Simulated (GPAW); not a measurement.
# Core-hole calculation of the O K edge in HfO2 (P2_1/c), part 2 of 3

What does one-electron theory with a core hole give for the O K edge of HfO2 (P2_1/c)?

GPAW 26.7.0; X-ray absorption from dipole matrix elements to empty bands, plane-wave PAW PBE.

So far. Step 2 (Ground state of the crystal): The mesh shows a gap of 4.12 eV, so the hole is first treated in a charged cell, without the excited electron.

### Step 4. Spectrum with FCH, O atom 5

The holes are 5.1 Å apart. In GPAW the data set carries the hole's charge, so charge=0 means a charged cell and charge=-1 a neutral one. The excited electron is left out and a uniform background balances the charge. After the field has converged, empty bands are computed with the density fixed and the dipole matrix elements are summed.

The absorber has 1 Hf at 2.03 Å, 1 Hf at 2.07 Å and 1 Hf at 2.12 Å (distorted trigonal planar, site symmetry 1).

The input, xas.py:

```python
import numpy as np
from ase import Atoms
from ase.parallel import parprint, paropen
from gpaw import GPAW, PW, FermiDirac, Mixer, MixerDif, setup_paths
from gpaw.test import gen
setup_paths.insert(0, '.')
gen('O', name='fch1s', xcname='PBE', corehole=(1, 0, 1), write_xml=True)
from gpaw.mpi import world
world.barrier()

atoms = Atoms('Hf4O8',
    cell=[[5.118, 0, 0],
     [0, 5.1857, 0],
     [-0.85866306, 0, 5.21386714]],
    scaled_positions=[[0.2755, 0.4603, 0.708],
     [0.7245, 0.9603, 0.792],
     [0.7245, 0.5397, 0.292],
     [0.2755, 0.0397, 0.208],
     [0.0742, 0.1684, 0.8467],
     [0.9258, 0.6684, 0.6533],
     [0.9258, 0.8316, 0.1533],
     [0.0742, 0.3316, 0.3467],
     [0.4487, 0.7419, 0.9801],
     [0.5513, 0.2419, 0.5199],
     [0.5513, 0.2581, 0.0199],
     [0.4487, 0.7581, 0.4801]],
    pbc=True)
atoms.calc = calc = GPAW(legacy_gpaw=True, mode=PW(500, force_complex_dtype=True), xc='PBE', setups={4: 'fch1s'},
    kpts={'size': (3, 3, 3), 'gamma': True}, occupations=FermiDirac(0.02),
    charge=0, mixer=Mixer(0.1, 5, 50), maxiter=150,
    convergence={'density': 0.0001, 'eigenstates': 1e-6}, txt='scf.txt')
energy = atoms.get_potential_energy() + calc.get_reference_energy()
ef = calc.get_fermi_level()
out = dict(energy=energy, fermi=ef, forces=atoms.get_forces().tolist())
parprint(f'all-electron energy {energy:.4f} eV, Fermi level {ef:.4f} eV')
ev = np.array([[calc.get_eigenvalues(k, s) for k in range(len(calc.get_ibz_k_points()))] for s in range(calc.get_number_of_spins())])
out['homo'], out['lumo'], out['counts'] = ev[ev < ef].max(), ev[ev > ef].min(), sorted(set((ev < ef).sum((0, 2)).tolist()))
out['filled'] = (ev[:, 0] < ef).sum(1).tolist()

from ase.units import Ha
from gpaw.xas import dipole_matrix_elements
nb = int(calc.get_number_of_electrons() / 2) + 105
top, nb = nb, nb + 8 + nb // 12
nscf = calc.fixed_density(kpts={'size': (4, 4, 4), 'gamma': True}, nbands=nb,
    convergence={'bands': top, 'eigenstates': 5e-3}, maxiter=60, txt='nscf.txt')
cell = atoms.cell.array
ops = [cell.T @ U.T @ np.linalg.inv(cell.T) for U in nscf.wfs.kd.symmetry.op_scc]
filled = [48]  # bands filled in the ground state, by spin
E = np.arange(-6, 34, 0.1)
fwhm = np.interp(E, [4, 25], [0.9, 3.5])
Y, X, zero, highest = 0, 0, 1e9, 1e9
for spin in range(nscf.get_number_of_spins()):
    wfs = nscf.wfs
    mine = wfs.bd.get_slice()  # this rank's bands
    A = dipole_matrix_elements(wfs.setups[4])
    eps = np.zeros((wfs.kd.nibzkpts, nb))
    d = np.zeros((3, A.shape[1], wfs.kd.nibzkpts, nb), complex)
    for kpt in wfs.kpt_u:
        if kpt.s == spin and 4 in kpt.P_ani:
            eps[kpt.k, mine] = kpt.eps_n * Ha
            d[:, :, kpt.k, mine] = (kpt.weight * wfs.nspins / 2) ** 0.5 * np.inner(A, kpt.P_ani[4])
    world.sum(eps)
    world.sum(d)
    T = np.einsum('amkn,bmkn->abkn', d, d.conj()).real
    T = sum(np.einsum('ai,ijkn,bj->abkn', R, T, R) for R in ops) / len(ops)
    empty = np.ones_like(eps, bool) & (np.arange(nb) >= filled[spin])
    zero, highest = min(zero, eps[empty].min()), min(highest, eps[:, top - 1].min())
    lines = [(eps, T, empty)] if spin == 0 else lines + [(eps, T, empty)]
for eps, T, empty in lines:
    f = np.einsum('aakn->akn', T).reshape(3, -1)
    x = eps.ravel() - zero
    w = np.interp(x, E, fwhm) / 2.35482
    g = np.exp(-0.5 * ((E[:, None] - x) / w) ** 2) / (w * (2 * np.pi) ** 0.5)
    Y = Y + (f * empty.ravel()) @ g.T
    X = X + (f * ~empty.ravel()) @ g.T
out.update(E=E.round(2).tolist(), xas=Y.tolist(), xes=X.tolist(), zero=zero, valid=highest - zero, nk=len(eps), nb=nb)
for i in range(0, len(E), 10):
    parprint(f'{E[i]:7.2f}', *(f'{v:10.3e}' for v in Y[:, i]))
import json
with paropen('out.json', 'w') as f:
    json.dump(out, f)
```

Command:

```console
> OMP_NUM_THREADS=1 mpirun -n 4 gpaw python xas.py
```

Numbers of over 12 decimals in the logs are rounded to 6 here.

The log of the run:

```text
Input parameters:
  convergence: {density: 0.0001,
                eigenstates: 1e-06}
  kpts: {gamma: True,
         size: (3, 3, 3)}
  maxiter: 150
  mixer: {backend: pulay,
          beta: 0.1,
          method: separate,
          nmaxold: 5,
          weight: 50}
  mode: {ecut: 500.0,
         force_complex_dtype: True,
         name: pw}
  occupations: {fixmagmom: False,
                name: fermi-dirac,
                width: 0.02}
  setups: {4: fch1s}
  xc: PBE

Initialize ...

[... PAW data sets ...]

Reference energy: -1655316.480578  # eV

Spin-paired calculation

[... convergence settings ...]
Symmetries present (total): 1
  [... symmetry matrices ...]

27 k-points: 3 x 3 x 3 Monkhorst-Pack grid
14 k-points in the irreducible part of the Brillouin zone
       k-points in crystal coordinates                weights
   0:     0.00000000    0.00000000    0.00000000          1/27
   1:     0.00000000    0.00000000    0.33333333          2/27
   2:     0.00000000    0.33333333   -0.33333333          2/27
   3:     0.00000000    0.33333333    0.00000000          2/27
   4:     0.00000000    0.33333333    0.33333333          2/27
   5:     0.33333333   -0.33333333   -0.33333333          2/27
   6:     0.33333333   -0.33333333    0.00000000          2/27
   7:     0.33333333   -0.33333333    0.33333333          2/27
   8:     0.33333333    0.00000000   -0.33333333          2/27
   9:     0.33333333    0.00000000    0.00000000          2/27
          ...
  13:     0.33333333    0.33333333    0.33333333          2/27

Wave functions: Plane wave expansion
  Cutoff energy: 500.000 eV
  Number of coefficients (min, max): 3506, 3541
  Pulay-stress correction: 0.000000 eV/Ang^3 (de/decut=0.000000)
  Using FFTW library
  Wavefunction extrapolation:
    Improved wavefunction reuse through dual PAW basis

Occupation numbers: Fermi-Dirac:
  width: 0.0200  # eV

Eigensolver
   Davidson(niter=2)

Densities:
  Coarse grid: 27*27*28 grid
  Fine grid: 54*54*56 grid
  Total Charge: 1.000000

Density mixing:
  Method: separate
  Backend: pulay
  Linear mixing parameter: 0.1
  old densities: 5
  Width of damping distribution: 1.1
  Damping of long wavelength oscillations: 50

[... Hamiltonian set-up ...]
Number of atoms: 12
Number of atomic orbitals: 84
Number of bands in calculation: 62
Number of valence electrons: 96
Bands to converge: occupied

... initialized

Initializing position-dependent things.

Density initialized from atomic densities
Creating initial wave functions:
  62 bands from LCAO basis set

              O
                  Hf

       O   Hf  O    O

         O    O   Hf  O

           Hf
               O

Atomic positions and initial magnetic moments

Positions:
   0 Hf     0.802076    2.386978    3.691418    ( 0.0000,  0.0000,  0.0000)
   1 Hf     3.027930    4.979828    4.129383    ( 0.0000,  0.0000,  0.0000)
   2 Hf     3.457261    2.798722    1.522449    ( 0.0000,  0.0000,  0.0000)
   3 Hf     1.231407    0.205872    1.084484    ( 0.0000,  0.0000,  0.0000)
   4 O     -0.347274    0.873272    4.414581    ( 0.0000,  0.0000,  0.0000)
   5 O      4.177280    3.466122    3.406219    ( 0.0000,  0.0000,  0.0000)
   6 O      4.606611    4.312428    0.799286    ( 0.0000,  0.0000,  0.0000)
   7 O      0.082057    1.719578    1.807648    ( 0.0000,  0.0000,  0.0000)
   8 O      1.454871    3.847271    5.110111    ( 0.0000,  0.0000,  0.0000)
   9 O      2.375134    1.254421    2.710690    ( 0.0000,  0.0000,  0.0000)
  10 O      2.804466    1.338429    0.103756    ( 0.0000,  0.0000,  0.0000)
  11 O      1.884202    3.931279    2.503178    ( 0.0000,  0.0000,  0.0000)

Unit cell:
           periodic     x           y           z      points  spacing
  1. axis:    yes    5.118000    0.000000    0.000000    27     0.1870
  2. axis:    yes    0.000000    5.185700    0.000000    27     0.1921
  3. axis:    yes   -0.858663    0.000000    5.213867    28     0.1862

  Lengths:   5.118000   5.185700   5.284100
  Angles:   90.000000  99.352000  90.000000

Effective grid spacing dv^(1/3) = 0.1893

iter:   1  -155.982700
iter:   2  -146.738416   -0.63  -0.88
iter:   3  -135.937875   +0.21  -0.98
iter:   4  -136.361387   -1.11  -1.34
iter:   5  -136.179112   -1.00  -1.40
iter:   6  -136.262816   -1.04  -1.86
iter:   7  -136.029265   -1.52  -1.98
iter:   8  -136.049653   -2.21  -2.25
iter:   9  -136.021555c  -2.40  -2.28
iter:  10  -136.003433c  -2.62  -2.64
iter:  11  -136.002655c  -3.72  -3.04
iter:  12  -136.002526c  -4.69  -3.24
iter:  13  -136.002420c  -4.91  -3.36
iter:  14  -136.002417c  -5.56  -3.49
iter:  15  -136.002437c  -6.07c -3.62
iter:  16  -136.002437c  -6.82c -3.77
iter:  17  -136.002437c  -6.33c -3.86
iter:  18  -136.002441c  -6.64c -4.05c

Converged after 18 iterations.

Dipole moment: (-0.178769, -0.356674, 0.338833) |e|*Ang

Energy contributions relative to reference atoms: (reference = -1655316.480578)

Kinetic:        +70.750052
Potential:     -108.292949
External:        +0.000000
XC:             -98.150249
Entropy (-ST):   -0.000000
Local:           -0.309295
SIC:             +0.000000
--------------------------
Free energy:   -136.002441
Extrapolated:  -136.002441

Showing only first 2 kpts
 Kpt  Band  Eigenvalues  Occupancy
  0    46      6.81886    2.00000
  0    47      6.94893    2.00000
  0    48     11.58619    0.00000
  0    49     12.07525    0.00000

  1    46      6.56636    2.00000
  1    47      6.75243    2.00000
  1    48     11.62611    0.00000
[...]
Fermi level: 8.02036

Gap: 4.368 eV
Transition (v -> c):
  (s=0, k=0, n=47, [0.00, 0.00, 0.00]) -> (s=0, k=9, n=48, [0.33, 0.00, 0.00])
Direct/indirect transitions are different
Direct gap: 4.370 eV
Transition at: (s=0, k=9, n=47, [0.33, 0.00, 0.00])

Forces in eV/Ang:
  0 Hf    2.20181    2.69119   -1.28734
  1 Hf   -2.79691   -1.84887   -0.48383
  2 Hf   -0.54852    0.21292   -0.05101
  3 Hf    1.43267   -1.41653    2.58578
  4 O    -0.53878   -0.22810   -0.32332
  5 O     0.68944   -0.20697    0.54485
  6 O     0.87054    0.89263   -0.43771
  7 O    -0.26501   -0.15143   -0.10091
  8 O    -0.21621    0.36650   -0.51321
  9 O     0.11959   -0.09553    0.32787
 10 O    -0.51968   -0.31314   -0.53265
 11 O    -0.42277    0.11453    0.27132
Scalar-relativistic atomic PBE calculation for O (Oxygen, Z=8)
Core hole in 1s state (1s occupation: 1.0)
300 radial gridpoints.
|------------------------------------------------|
|------------------------------------------------|
[... the atom generator's iteration count ...]

Energy contributions:
-------------------------
Kinetic:      +54.482386
XC:            -6.221029
Potential:   -102.872811
-------------------------
Total:        -54.611454

state      eigenvalue         ekin         rmax
-----------------------------------------------
1s^1.0 :   -21.894578    30.998381        0.126
2s^2.0 :    -1.608483     4.112072        0.796
2p^4.0 :    -1.062351     3.814965        0.685
-----------------------------------------------
(units: Bohr and Hartree)

Generating PAW setup
Kinetic energy of the core from tauc = 31.023928
Cutoffs:
rc(s)=1.300
rc(p)=1.130
rc(d)=1.170
rc(vbar)=1.300
rc(comp)=1.260
rc(nct)=1.300

Kinetic energy of the core states: 30.998381
Charge: 1.0
Core electrons: 1.0
Valence electrons: 6.0
Pseudo-core charge: 0.000187
Shape function alpha=6.299
Pseudo-electron charge 5.288669
state    eigenvalue         norm
--------------------------------
2s(2) :    -1.608483     1.066038
*s    :    -0.608483
2p(4) :    -1.062351     0.789101
*p    :    -0.062351
*d    :     0.000000
--------------------------------

Diagonalizing with gridspacing h=0.050

state   all-electron     PAW
-------------------------------
2s:      -1.608483    -1.609927
2p:      -1.062351    -1.068630
*d:                   -0.061610
*f:                   -0.013338
-------------------------------
all-electron energy -1655452.4830 eV, Fermi level 8.0204 eV
[...]
31.00  5.552e-05  5.865e-05  5.740e-05
  32.00  5.509e-05  5.668e-05  5.963e-05
  33.00  5.314e-05  5.486e-05  6.196e-05
```

It took 56 s on 4 MPI ranks of Intel Xeon 6975P-C (Granite Rapids), shared host; peak memory 0.44 GiB; 3.7 min of CPU time.

The O K spectrum, O atom 5, full core hole (charged cell) (energy from the lowest empty level; intensity scaled to a mean of 1 over the first 20 eV; polarised curves are means over the symmetry-equivalent atoms):

```csv
E (eV),isotropic,ε ∥ x,ε ∥ y,ε ∥ z
-2.0,0.00,0.00,0.00,0.00
-1.0,0.00,0.00,0.00,0.00
0.0,0.33,0.31,0.41,0.26
1.0,1.18,1.02,1.51,1.01
2.0,1.28,0.93,1.24,1.67
3.0,0.92,0.64,0.93,1.19
4.0,1.46,1.50,1.06,1.83
5.0,2.29,2.73,1.96,2.20
6.0,1.51,1.80,1.59,1.16
7.0,0.82,0.99,0.83,0.65
8.0,0.83,1.10,0.86,0.54
9.0,1.07,1.20,1.21,0.80
10.0,1.01,0.90,1.15,0.99
11.0,1.02,0.85,1.02,1.19
12.0,0.92,0.84,0.91,0.99
13.0,0.74,0.82,0.67,0.73
14.0,0.74,0.78,0.66,0.80
15.0,0.76,0.67,0.78,0.82
16.0,0.73,0.63,0.82,0.75
17.0,0.71,0.67,0.72,0.74
18.0,0.69,0.67,0.63,0.76
19.0,0.65,0.63,0.60,0.71
20.0,0.60,0.61,0.60,0.59
21.0,0.58,0.64,0.59,0.52
22.0,0.58,0.67,0.57,0.51
23.0,0.59,0.68,0.56,0.54
24.0,0.61,0.68,0.58,0.57
25.0,0.63,0.68,0.62,0.59
26.0,0.66,0.69,0.67,0.63
27.0,0.71,0.72,0.73,0.68
28.0,0.77,0.76,0.80,0.75
29.0,0.83,0.80,0.88,0.81
30.0,0.88,0.85,0.93,0.87
31.0,0.91,0.88,0.93,0.91
32.0,0.91,0.87,0.90,0.95
```

Main maxima below 24 eV (height): 1.6 eV (1.41), 4.9 eV (2.30) and 9.2 eV (1.08). A K edge sees empty p states; the first features are O p mixed into the empty d states of the Hf neighbours, and the broad ones above probably into the cations' higher empty bands.

The hole costs E(hole) − E(ground) = 528.76 eV, and the lowest empty level of the hole cell on the spectrum's mesh lies at 11.19 eV, which puts the zero at 539.95 eV. One term is added: -8.91 eV, since the hole is spin-paired here and a spin-polarised one costs that much less in the free atom (computed apart). The photon energy is then 531.04 eV. The functional and the charged cell's background leave an error of a few eV in such absolute values.

### Step 5. Spectrum with FCH, O atom 9

The holes are 5.1 Å apart. The excited electron is left out and a uniform background balances the charge. After the field has converged, empty bands are computed with the density fixed and the dipole matrix elements are summed.

The absorber has 1 Hf at 2.14 Å, 1 Hf at 2.17 Å, 1 Hf at 2.23 Å and 1 Hf at 2.25 Å (distorted tetrahedral, site symmetry 1).

Edit xas.py of step 4 so:

```diff
@@ -27,3 +27,3 @@
     pbc=True)
-atoms.calc = calc = GPAW(legacy_gpaw=True, mode=PW(500, force_complex_dtype=True), xc='PBE', setups={4: 'fch1s'},
+atoms.calc = calc = GPAW(legacy_gpaw=True, mode=PW(500, force_complex_dtype=True), xc='PBE', setups={8: 'fch1s'},
     kpts={'size': (3, 3, 3), 'gamma': True}, occupations=FermiDirac(0.02),
@@ -54,3 +54,3 @@
     mine = wfs.bd.get_slice()  # this rank's bands
-    A = dipole_matrix_elements(wfs.setups[4])
+    A = dipole_matrix_elements(wfs.setups[8])
     eps = np.zeros((wfs.kd.nibzkpts, nb))
@@ -58,5 +58,5 @@
     for kpt in wfs.kpt_u:
-        if kpt.s == spin and 4 in kpt.P_ani:
+        if kpt.s == spin and 8 in kpt.P_ani:
             eps[kpt.k, mine] = kpt.eps_n * Ha
-            d[:, :, kpt.k, mine] = (kpt.weight * wfs.nspins / 2) ** 0.5 * np.inner(A, kpt.P_ani[4])
+            d[:, :, kpt.k, mine] = (kpt.weight * wfs.nspins / 2) ** 0.5 * np.inner(A, kpt.P_ani[8])
     world.sum(eps)
```

The log of the run:

```text
Input parameters:
  convergence: {density: 0.0001,
                eigenstates: 1e-06}
  kpts: {gamma: True,
         size: (3, 3, 3)}
  maxiter: 150
  mixer: {backend: pulay,
          beta: 0.1,
          method: separate,
          nmaxold: 5,
          weight: 50}
  mode: {ecut: 500.0,
         force_complex_dtype: True,
         name: pw}
  occupations: {fixmagmom: False,
                name: fermi-dirac,
[...]
*p    :    -0.062351
*d    :     0.000000
--------------------------------

Diagonalizing with gridspacing h=0.050

state   all-electron     PAW
-------------------------------
2s:      -1.608483    -1.609927
2p:      -1.062351    -1.068630
*d:                   -0.061610
*f:                   -0.013338
-------------------------------
all-electron energy -1655452.0141 eV, Fermi level 8.0877 eV
[...]
32.00  5.222e-05  5.730e-05  5.554e-05
  33.00  5.373e-05  6.484e-05  6.866e-05
[key lines of the parts left out:]
Converged after 19 iterations.
Dipole moment: (-0.142119, 0.418761, 0.303970) |e|*Ang
Free energy:   -135.533532
Fermi level: 8.08769
```

Wall time 56 s (4 MPI ranks); peak memory 0.44 GiB; 3.7 min of CPU time.

The O K spectrum, O atom 9, full core hole (charged cell) (energy from the lowest empty level; intensity scaled to a mean of 1 over the first 20 eV; polarised curves are means over the symmetry-equivalent atoms):

```csv
E (eV),isotropic,ε ∥ x,ε ∥ y,ε ∥ z
-2.0,0.00,0.00,0.00,0.00
-1.5,0.00,0.00,0.00,0.00
-1.0,0.00,0.00,0.00,0.00
-0.5,0.04,0.06,0.06,0.01
0.0,0.34,0.47,0.42,0.13
0.5,0.89,1.34,0.84,0.48
1.0,1.22,1.93,0.81,0.92
1.5,1.34,2.05,0.93,1.05
2.0,1.25,1.55,1.24,0.95
2.5,1.15,1.06,1.24,1.15
3.0,1.31,1.31,1.06,1.58
3.5,1.62,1.65,1.32,1.90
4.0,1.83,1.58,1.80,2.10
4.5,1.90,1.33,2.12,2.24
5.0,1.91,1.04,2.43,2.26
5.5,1.72,0.83,2.31,2.03
6.0,1.41,0.78,1.78,1.66
6.5,1.06,0.72,1.25,1.20
7.0,0.80,0.64,0.92,0.85
7.5,0.79,0.66,0.89,0.82
8.0,0.92,0.75,1.00,1.02
8.5,1.10,0.92,1.13,1.26
9.0,1.21,1.14,1.17,1.32
9.5,1.14,1.27,1.06,1.09
10.0,0.98,1.24,0.89,0.81
10.5,0.87,1.16,0.78,0.67
11.0,0.85,1.12,0.77,0.66
11.5,0.86,1.10,0.79,0.69
12.0,0.82,1.02,0.76,0.68
12.5,0.74,0.89,0.69,0.64
13.0,0.67,0.78,0.62,0.61
13.5,0.64,0.70,0.60,0.61
14.0,0.65,0.66,0.63,0.65
14.5,0.67,0.64,0.68,0.69
15.0,0.70,0.63,0.74,0.73
15.5,0.72,0.62,0.78,0.75
16.0,0.74,0.61,0.83,0.76
16.5,0.75,0.60,0.88,0.76
17.0,0.76,0.61,0.90,0.76
17.5,0.75,0.62,0.87,0.77
18.0,0.73,0.63,0.80,0.76
18.5,0.69,0.64,0.69,0.74
19.0,0.64,0.64,0.58,0.70
19.5,0.60,0.63,0.50,0.66
20.0,0.57,0.63,0.44,0.64
20.5,0.56,0.63,0.42,0.63
21.0,0.56,0.64,0.42,0.64
21.5,0.57,0.64,0.43,0.65
22.0,0.58,0.65,0.45,0.66
22.5,0.59,0.65,0.48,0.65
23.0,0.60,0.66,0.51,0.62
23.5,0.60,0.67,0.54,0.59
24.0,0.60,0.69,0.57,0.55
24.5,0.61,0.71,0.59,0.52
25.0,0.62,0.74,0.61,0.50
25.5,0.63,0.77,0.63,0.48
26.0,0.64,0.80,0.65,0.47
26.5,0.65,0.82,0.66,0.47
27.0,0.66,0.84,0.67,0.46
27.5,0.66,0.84,0.68,0.47
28.0,0.66,0.84,0.68,0.48
28.5,0.66,0.82,0.67,0.50
29.0,0.67,0.81,0.66,0.52
29.5,0.67,0.80,0.67,0.56
30.0,0.69,0.79,0.68,0.60
30.5,0.72,0.79,0.72,0.65
31.0,0.75,0.79,0.76,0.71
31.5,0.80,0.80,0.82,0.77
32.0,0.85,0.81,0.89,0.86
```

Main maxima below 24 eV (height): 1.5 eV (1.34), 4.8 eV (1.92), 9.1 eV (1.21) and 17.1 eV (0.76). 

The hole costs E(hole) − E(ground) = 529.23 eV, and the lowest empty level of the hole cell on the spectrum's mesh lies at 11.05 eV, which puts the zero at 540.28 eV. With the free-atom term of -8.91 eV for this edge, the photon energy is 531.37 eV.

(Part 2 of 3 ends here.)

[Banner, clock and machine lines of the logs are left out without a mark of their own.]

[Logs are printed without paths, hosts, clocks, repeated set-up lines and the standing remarks that a program may print on its own settings, such as how far it seeks lower states.]

[Hosts, paths, dates, database ids (printed as entryN), source tags and the programs' standing remarks are cut or masked in the printed files.]

[Lists of maxima count a maximum above −3 eV only where it reaches 4 % of the highest in the window and stands out from its surroundings by 2 % of it (1.5 % where it reaches 55 %); shoulders and weaker maxima are passed over, and of the rest the first, up to two pre-edge ones and the few strongest are named.]
